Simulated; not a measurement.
**What other settings do to the phonons of K(110) slab, 5 layers**

Which inputs matter for the phonons of K(110) slab, 5 layers, and which break the run?

Program: an electronic-structure code. Level of theory: DFT PBEsol, scalar-relativistic, plane waves, PAW. Results are calculated unless marked as measured.

## Step 1: The structure

The cell holds 5 atoms: 5 K. Cell: a = 4.507 Å, b = 4.507 Å, c = 53.498 Å, α = 90.0°, β = 90.0°, γ = 66.9°. Vacuum lies along c.

As a file:

```cif
data_structure
_symmetry_space_group_name_H-M 'P 1'
_symmetry_Int_Tables_number 1
_cell_length_a 4.5068
_cell_length_b 4.5068
_cell_length_c 53.4984
_cell_angle_alpha 90.000
_cell_angle_beta 90.000
_cell_angle_gamma 66.860
_cell_volume 999.18
loop_
_atom_site_label
_atom_site_type_symbol
_atom_site_fract_x
_atom_site_fract_y
_atom_site_fract_z
_atom_site_occupancy
K1 K 0.00000 0.00000 0.12034 1
K2 K 0.50000 0.50000 0.18987 1
K3 K 0.00000 0.00000 0.26028 1
K4 K 0.50000 0.50000 0.33069 1
K5 K 0.00000 0.00000 0.40022 1
```

## Step 2: Modes at Γ

The cell comes from relaxations at this level that are not shown. The zone centre comes first: it holds the modes that light can see, as far as symmetry allows. No field response is asked, since the mesh shows no gap.

input.yaml reads:

```yaml
crystal:
  lattice:
    - [2.4828484908, 3.7611690649, 0.0]
    - [-2.4828484908, 3.7611690649, 0.0]
    - [0.0, 0.0, 53.498429536]
  atoms:
    - { symbol: K, position: [0.0, 0.0, 0.1203417947] }
    - { symbol: K, position: [0.5, 0.5, 0.18986689] }
    - { symbol: K, position: [0.0, 0.0, 0.2602809114] }
    - { symbol: K, position: [0.5, 0.5, 0.3306949329] }
    - { symbol: K, position: [0.0, 0.0, 0.4002200282] }
  periodic: [true, true, false]
kpoints:
  mp_grid: { grid: [8, 8, 1] }
hamiltonian:
  xc: pbesol
scf:
  occupations: { method: methfessel_paxton, width: 0.15 }
output:
  eigenvalues: true
phonons:
  method: dfpt
```

On the command line:

```console
$ dft run input.yaml --threads 8 --pin off --max-ram 14336MiB --backend cpu --events-out ev --progress --plain --runs-dir out
```

Numbers of over 12 decimals in the logs are rounded to 6 here.

The program printed:

```text
Warning: crystal.symmetry: narrowed to the stabiliser of the run's FFT grids — unitary ops 8 → 4. A phonons.method: dfpt run fills in the rows of the dynamical matrix that it does not solve by its symmetry operations, which is exact only for operations that map its FFT grids onto themselves: filled in by any other, the frequencies could depend on the order in which like atoms are typed, or, by more than the grids' own error, on where the crystal sits among the grids' points. Excluded: 4 operations. The run can therefore solve more perturbations, solve them on more k-points, or both, and cost more. [rest of the remark cut]
Engine: dft, aarch64-unknown-linux-gnu
Pseudopotentials: kind: paw
Pseudopotential: K, paw, valence charge 9, recommended cutoff 420 eV (normal), K.paw
Functional definition: PBEsol
  exchange = pbesol_x
  correlation = pbesol_c
Crystal: 5 atoms, lattice volume = 999.181 Å³
Basis set: ecut = 420 eV, 19631 PW (Γ), exchange–correlation on 64×64×720 points (8 copies of the dense FFT grid, shifted against one another)
Bands: 28, of which v1, the nominal top of the filled ones, is band 23 counted from 1 (22 counted from 0)
Symmetry: 8 space group operations
k-points: 21 of 64 (irreducible under 4 space group operations)
Non-local potential: K, projectors of the file, l = 0: 3, l = 1: 2, l = 2: 2
PAW form: soft (Blöchl's): semilocal exchange-correlation on the pseudo side does not see the compensation charge
PAW frozen core: K, regenerated for the run's functional, and the local potential with it (the file was generated under x = pbe(κ = 0.804, μ = 0.219515), c = pbe(β = 0.066725))
PAW one-centre angular grid: K, 110 points (default); XC on 64 Gauss nodes
Initial density: superposition of atomic densities (neutral atoms: chi_scale 0, normalization atom), corrected by the library's trained network
Initial wavefunctions: pseudopotential atomic-orbital guess
Functional: x = pbesol(κ = 0.804, μ = 0.123457), c = pbesol(β = 0.046)
SCF iter   1: F=—  HF=-7579.869064 eV  |F-HF|=—  |Δ(HF+E_count)|=         —  Δρ=9.14e-4  dr2=3.19e-1  ethr=1.77e-3  ⟨swp⟩=16.5  Hψ=4317  notcnv=0
preconditioner: auto → LDOS  [metal: Δε(μ)=0.039 eV  Ē_g=1.888 eV  σ=0.150 eV  W_gap=0.21  n_scr=70 (ndim 8)  ℏωp=2.6 eV  f_vac=0.615  D(μ)=4.03/eV (n_scr^D=14)  β→1.0]
SCF iter   2: F=—  HF=-7579.853930 eV  |F-HF|=—  |Δ(HF+E_count)|=   1.51e-2  S|Δr|=    0.00e0  Δρ=2.85e-4  dr2=2.91e-3  ethr=7.09e-4  ⟨swp⟩=1.3  Hψ=762  notcnv=0  defer=1
SCF iter   3: F=—  HF=-7579.853824 eV  |F-HF|=—  |Δ(HF+E_count)|=   1.06e-4  S|Δr|=    0.00e0  Δρ=1.15e-4  dr2=2.30e-4  ethr=6.47e-6  ⟨swp⟩=3.0  Hψ=1005  notcnv=0
SCF iter   4: F=—  HF=-7579.853852 eV  |F-HF|=—  |Δ(HF+E_count)|=   2.86e-5  S|Δr|=    0.00e0  Δρ=8.01e-5  dr2=9.02e-5  ethr=5.11e-7  ⟨swp⟩=2.0  Hψ=952  notcnv=0
SCF iter   5: F=—  HF=-7579.853834 eV  |F-HF|=—  |Δ(HF+E_count)|=   1.77e-5  S|Δr|=    0.00e0  Δρ=1.91e-5  dr2=5.33e-6  ethr=2.01e-7  ⟨swp⟩=2.0  Hψ=909  notcnv=0
SCF iter   6: F=—  HF=-7579.853835 eV  |F-HF|=—  |Δ(HF+E_count)|=   1.01e-6  S|Δr|=    0.00e0  Δρ=3.85e-6  dr2=3.51e-7  ethr=1.18e-8  ⟨swp⟩=2.5  Hψ=1005  notcnv=0
SCF iter   7: F=—  HF=-7579.853937 eV  |F-HF|=—  |Δ(HF+E_count)|=   1.02e-4  S|Δr|=    0.00e0  Δρ=2.20e-6  dr2=7.29e-8  ethr=7.80e-10  ⟨swp⟩=2.5  Hψ=1035  notcnv=0
SCF iter   8: F=—  HF=-7579.853937 eV  |F-HF|=—  |Δ(HF+E_count)|=   6.46e-9  S|Δr|=    0.00e0  Δρ=8.29e-7  dr2=8.96e-9  ethr=1.62e-10  ⟨swp⟩=2.3  Hψ=921  notcnv=0
SCF iter   9: F=—  HF=-7579.853937 eV  |F-HF|=—  |Δ(HF+E_count)|=   1.83e-9  S|Δr|=    0.00e0  Δρ=1.79e-7  dr2=6.14e-10  ethr=1.99e-11  ⟨swp⟩=2.1  Hψ=1059  notcnv=0
SCF iter  10: F=—  HF=-7579.853937 eV  |F-HF|=—  |Δ(HF+E_count)|=  4.14e-10  S|Δr|=    0.00e0  Δρ=5.02e-8  dr2=4.04e-11  ethr=1.36e-12  ⟨swp⟩=2.2  Hψ=967  notcnv=0
SCF iter  11: F=-7579.853937 eV  HF=-7579.853937 eV  |F-HF|=1.55e-11  |Δ(HF+E_count)|=  3.00e-11  S|Δr|=    0.00e0  Δρ=1.26e-8  dr2=2.24e-12  ethr=1.00e-12  ⟨swp⟩=15.0  Hψ=3490  notcnv=0
SCF 1 converged in 11 iterations: F = -7579.853937 eV  dr2 = 2.24e-12
  greatest PAW one-centre occupation: 0.987 electrons in one spin orbital (limit 2), on the K atom at site 4 (counted from 0), in its partial waves of l = 0
DFPT response loops at Γ: preconditioner auto → none (partly filled bands, converged f_vac=0.617); β = 0.50; Broyden in place of MSR1
SCF converged after 11 iterations
Stability not checked: this state was not tested for a lower state beside it, because cold or Methfessel-Paxton smearing, or corrected tetrahedra, fill the levels in a way that the test cannot read (fill_not_monotonic; see scf.lower_state_search)
Free energy (F): -7579.853937 eV
Harris-Foulkes:  -7579.853937 eV  (|F-HF|=1.55e-11)
Internal energy: -7579.855144 eV  (E = F + TS)
E sigma→0 (E₀):  -7579.854239 eV
Entropy (-TS):   0.001207 eV (0.241 meV/atom)
Fermi energy:    -2.419195 eV
--- Per-component energies (eV) ---
  E_band       = -901.504509
  E_kinetic    = 1259.500697
  E_local      = -74671.823820  (includes V_loc(G=0)·N_el)
  E_nonlocal   = 69.241385
  E_hartree    = 36698.363415
  E_xc         = -659.617057
  E_vxc        = -808.028794  (∫ρ·V_xc dr)
  E_paw        = -3809.090127  (= ΣΔE_a)
  E_vpaw       = -147.120647  (= ΣTr[D̂ρ^β])
  E_aug_tail   = -0.000016  (compensation charges beyond the density's cutoff)
  E_ewald      = 33533.030954
  E_core_change = 0.539426  (= ΣΔE_core)
  E_smearing   = 0.001207  (= −TS)
  E_closure    = 0.000000  (closes the sum)
  Σ components = -7579.853937   (vs F -7579.853937, Δ=0.00e0)
--- Band table (eV; the first three rows and the last of 21) ---
  k-point 0: bands = [... 19 lower, -17.8970, -4.5742, -4.3295, -3.8981, -3.3202, -2.6585, -1.8452 (-1.8453°), -1.3256, ... 1 higher]
  k-point 1: bands = [... 19 lower, -17.9008, -4.4166, -4.1742, -3.7463, -3.1721, -2.5129, -1.7541 (-1.7541°), -1.2045, ... 1 higher]
  k-point 2: bands = [... 19 lower, -17.9039, -3.9571, -3.7226, -3.3064, -2.7450, -2.0976, -1.4824, -0.8799, ... 1 higher]
  k-point 20: bands = [... 19 lower, -17.9063, -2.0009, -1.8030, -1.7492, -1.6856, -1.4523, -1.3466, -1.1305, ... 1 higher]
  ° read free of the cell's end (the report's vacuum.weakly_bound_levels)
--- Phonons (Γ-DFPT): 15 representative perturbations + reference, on 21 of 64 k-points (Σ response iterations 82) ---
  ASR residual: 4.733e-5 → 0.000e0 eV/Å²; symmetrization residual: 1.282e-5 eV/Å²
  The last average, over the group as it would stand without the narrowing to the FFT grids, took up to 2.505e-6 eV/Å² of the zone centre's force constants
  ASR residual per site (eV/Å²): 2.92e-5 3.49e-5 4.73e-5 3.09e-5 2.44e-5
  Γ frequencies (cm⁻¹): -7.14 -5.93 -4.02 -1.80 0.00 0.00 0.00 14.96 24.46 29.18 40.31 46.22 47.31 65.27 75.84
  non-analytic LO–TO correction: not included (Born effective charges unavailable; polar crystals: no LO–TO splitting at Γ)
```

The job ended after 3.2 min (8 threads of Arm Neoverse V2, shared host; peak memory 3.4 GiB).

Numbers from this step:

| Property | Result |
| --- | --- |
| gap on the k-mesh | 0 eV |
| sum-rule residual before enforcement | 4.73e-5 eV/Å² |
| point group | mmm |
| area per atom | 3.735 Å² |
| highest optical mode at the zone centre (no LO-TO term) | 75.84 cm⁻¹ |
| lowest optical zone-centre mode | -7.14 cm⁻¹ |

Patterns of degenerate modes are one choice out of their space. Modes at Γ (negative means imaginary):

| mode | frequency (cm⁻¹) | symmetry |
| --- | --- | --- |
| 1 | -7.1 | B2u |
| 2 | -5.9 | B3g |
| 3 | -4.0 | B2u |
| 4 | -1.8 | B3g |
| 5 | 0.0 | acoustic |
| 6 | 0.0 | acoustic |
| 7 | 0.0 | acoustic |
| 8 | 15.0 | B2g |
| 9 | 24.5 | Ag |
| 10 | 29.2 | B3u |
| 11 | 40.3 | B2g |
| 12 | 46.2 | B3u |
| 13 | 47.3 | B1u |
| 14 | 65.3 | Ag |
| 15 | 75.8 | B1u |

Displacements in mode 8 (15.0 cm⁻¹), the largest set to 1:
```
K1   1.00  0.00  0.00
K2   0.65  0.00  0.00
K3   0.00  0.00  0.00
K4  -0.65  0.00  0.00
K5  -1.00  0.00  0.00
```

Displacements in mode 14 (65.3 cm⁻¹), the largest set to 1:
```
K1   0.00  0.00  0.63
K2   0.00  0.00 -1.00
K3   0.00  0.00  0.00
K4   0.00  0.00  1.00
K5   0.00  0.00 -0.63
```

Before it was imposed, the acoustic sum rule was missed by 4.7e-5 eV/Å². Small misses are needed for a sound result but don't prove that mesh and cutoff are converged. The lowest optical mode is slightly imaginary, 7.1i cm⁻¹, too near zero to call.

## Step 3: Phonons on a q mesh

Stability and thermal properties need the whole zone. Linear response on a 2×2×1 q mesh gives force constants as far as a supercell of that size would.

Changes to input.yaml since step 2:

```diff
@@ -22 +22,6 @@
   method: dfpt
+  qmesh: [2, 2, 1]
+  temperatures: { t_max: 1000, t_step: 50 }
+  qpath:
+    path: [[0.0, 0.0, 0.0], [0.5, 0.5, 0.0], [0.64105815, 0.35894185, 0.0]]
+    npoints: 10
```

The program printed:

```text
[...]
Crystal: 5 atoms, lattice volume = 999.181 Å³
Basis set: ecut = 420 eV, 19631 PW (Γ), exchange–correlation on 64×64×720 points (8 copies of the dense FFT grid, shifted against one another)
Bands: 28, of which v1, the nominal top of the filled ones, is band 23 counted from 1 (22 counted from 0)
Symmetry: 8 space group operations
k-points: 21 of 64 (irreducible under 4 space group operations)
[...]
SCF iter   1: F=—  HF=-7579.869064 eV  |F-HF|=—  |Δ(HF+E_count)|=         —  Δρ=9.14e-4  dr2=3.19e-1  ethr=1.77e-3  ⟨swp⟩=16.5  Hψ=4317  notcnv=0
[...]
SCF iter  11: F=-7579.853937 eV  HF=-7579.853937 eV  |F-HF|=1.55e-11  |Δ(HF+E_count)|=  3.00e-11  S|Δr|=    0.00e0  Δρ=1.26e-8  dr2=2.24e-12  ethr=1.00e-12  ⟨swp⟩=15.0  Hψ=3490  notcnv=0
SCF 1 converged in 11 iterations: F = -7579.853937 eV  dr2 = 2.24e-12
[...]
phonons: the bands overlap, so this run is a metal and interpolates without the dipole-dipole term. If the crystal is really an insulator or semiconductor, its LO-TO splitting is missing
NSCF: frozen V_eff on 21 k-points
WARN: eigensolver did not converge in 5 slots of this pass, the one above among them; of largest residual over every band (k=10): 1 band(s) unlocked (lowest unlocked band 27, counted from 0; max residual 1.95e-4 eV among the unlocked bands, 1.95e-4 eV over every band); of lowest unlocked band (k=8): band 27
[...]
DFPT response loops at q = (0, 0, 0) (fractional): preconditioner auto → none (partly filled bands, converged f_vac=0.617); β = 0.50; Broyden in place of MSR1
[...]
SCF converged after 11 iterations
[...]
Free energy (F): -7579.853937 eV
[...]
Internal energy: -7579.855144 eV  (E = F + TS)
E sigma→0 (E₀):  -7579.854239 eV
Entropy (-TS):   0.001207 eV (0.241 meV/atom)
Fermi energy:    -2.419195 eV
[...]
--- Band table (eV; the first three rows and the last of 21) ---
  k-point 0: bands = [... 19 lower, -17.8970, -4.5742, -4.3295, -3.8981, -3.3202, -2.6585, -1.8452 (-1.8453°), -1.3256, ... 1 higher]
  k-point 1: bands = [... 19 lower, -17.9008, -4.4166, -4.1742, -3.7463, -3.1721, -2.5129, -1.7541 (-1.7541°), -1.2045, ... 1 higher]
  k-point 2: bands = [... 19 lower, -17.9039, -3.9571, -3.7226, -3.3064, -2.7450, -2.0976, -1.4824, -0.8799, ... 1 higher]
  k-point 20: bands = [... 19 lower, -17.9063, -2.0009, -1.8030, -1.7492, -1.6856, -1.4523, -1.3466, -1.1305, ... 1 higher]
  ° read free of the cell's end (the report's vacuum.weakly_bound_levels)
--- Phonons (Γ-DFPT): 15 representative perturbations + reference (Σ response iterations 82) ---
  ASR residual: 4.510e-5 → 0.000e0 eV/Å²; symmetrization residual: 1.281e-5 eV/Å²
[...]
ASR residual per site (eV/Å²): 2.91e-5 3.29e-5 4.51e-5 2.88e-5 2.42e-5
[...]
--- Phonons (arbitrary-q DFPT): 3 irreducible q on the 2×2×1 mesh ---
  q = [0.0000, 0.0000, 0.0000] (star 1, of the zone-centre solve; hermiticity 5.54e-5, symmetrization 5.84e-13, taken by the last average 5.42e-6): -7.14 -5.93 -4.02 -1.80 -0.00 0.00 0.00 14.96 24.46 29.18 40.31 46.22 47.31 65.27 75.84
  q = [0.0000, -0.5000, 0.0000] (star 2, 15 solved perturbations on 34 of 64 k-point pairs; hermiticity 4.13e-5, symmetrization 1.09e-6, taken by the last average 5.57e-6): 22.46 24.93 28.26 29.77 34.30 44.20 44.84 53.42 53.71 55.14 74.83 75.36 77.78 79.48 80.90
[...]
sum rule: each row above includes the acoustic sum rule's correction from the zone centre's row sums; it moved no ω² by more than (0.56 cm⁻¹)²
  mesh force constants: q→R imaginary residual 1.09e-17; ASR residual 4.510e-5 → 0.000e0 eV/Å²; symmetrization residual 4.441e-16 eV/Å²
  interpolated dispersion: 21 rows × 15 modes
  density of states and harmonic sums: on the 16×16×1 q-mesh, interpolated from the force constants of a 2×2×1 supercell (no non-analytic term)
  largest difference from the sums on the solved wave vectors: F 5.22e-1 eV, S 6.81e-4 and C_V 1.60e-4 eV/K
  zero-point energy: 0.046265 eV/cell   skipped modes (ω ≤ 0): 19, of them read as no rigid motion or as one in doubt: 16 (1.367e-1 modes/cell left out, lowest -9.30 cm⁻¹)   left out of the sums: 9.90e-3 of the cell's modes: C_V's classical limit lies that fraction below 3 k_B per atom; for a crystal, a wire or a layer, F and S can be off by more, and a phonons.interpolated_qmesh denser along its periods is the remedy for the sampling
```

Elapsed: 11 min, on 8 threads; peak memory 4.5 GiB; 83 min of CPU time.

This step gave:

- sum-rule residual before enforcement: 4.51e-5 eV/Å²
- lowest frequency on the path: -9.298 cm⁻¹
- highest frequency on the path or at a solved wavevector: 80.9 cm⁻¹
- lowest mode on the q mesh (acoustic modes at Γ apart): -9.3 cm⁻¹

Frequencies (cm⁻¹) solved at each irreducible wavevector; negative means imaginary. Frequencies by wavevector, by row:

| q in reciprocal lattice units | star | mode 1 | mode 2 | mode 3 | mode 4 | mode 13 | mode 14 | mode 15 |
| --- | --- | --- | --- | --- | --- | --- | --- | --- |
| 0 0 0 | 1 | -7.1 | -5.9 | -4 | -1.8 | 47.3 | 65.3 | 75.8 |
| 0 -0.5 0 | 2 | 22.5 | 24.9 | 28.3 | 29.8 | 77.8 | 79.5 | 80.9 |
| -0.5 -0.5 0 | 1 | -9.3 | 20.1 | 44.3 | 48.8 | 79.3 | 80.6 | 80.8 |

Symmetry leaves 3 wavevectors to solve. The lowest mode among them, the acoustic zeros apart, lies at q = (-0.5, -0.5, 0) and is slightly imaginary, 9.3i cm⁻¹, too near zero to call.

## Step 4: Test: Raman on, field off

The change under test: Raman on, field off. Against the base run the input also has no q mesh and a cap on SCF iterations.

input.yaml, the sections that differ from step 3:

```yaml
scf:
  occupations: { method: methfessel_paxton, width: 0.15 }
  max_iter: 100
phonons:
  method: dfpt
  raman: true
  dielectric: false
# crystal, kpoints, hamiltonian, output: as in step 3
```

The program printed:

```text
Error: invalid value for `phonons.raman`: set without dielectric: true under method: dfpt — Raman tensors are formed of the response to a field; remove raman, or set dielectric: true
```

Run time: 0.02 s. Hardware: 8 threads; peak memory 0.032 GiB.

The input was rejected at the start.

The program's message: “Error: invalid value for `phonons.raman`: set without dielectric: true under method: dfpt — Raman tensors are formed of the response to a field; remove raman, or set dielectric: true”

The fault put into the input: Raman tensors without the field response.

(Continued in part 2 of 2.)

[Logs are printed without paths, hosts, clocks, repeated set-up lines and the standing remarks that a program may print on its own settings, such as how far it seeks lower states.]

[Hosts, paths, dates, database ids (printed as entryN), source tags and the programs' standing remarks are cut or masked in the printed files.]
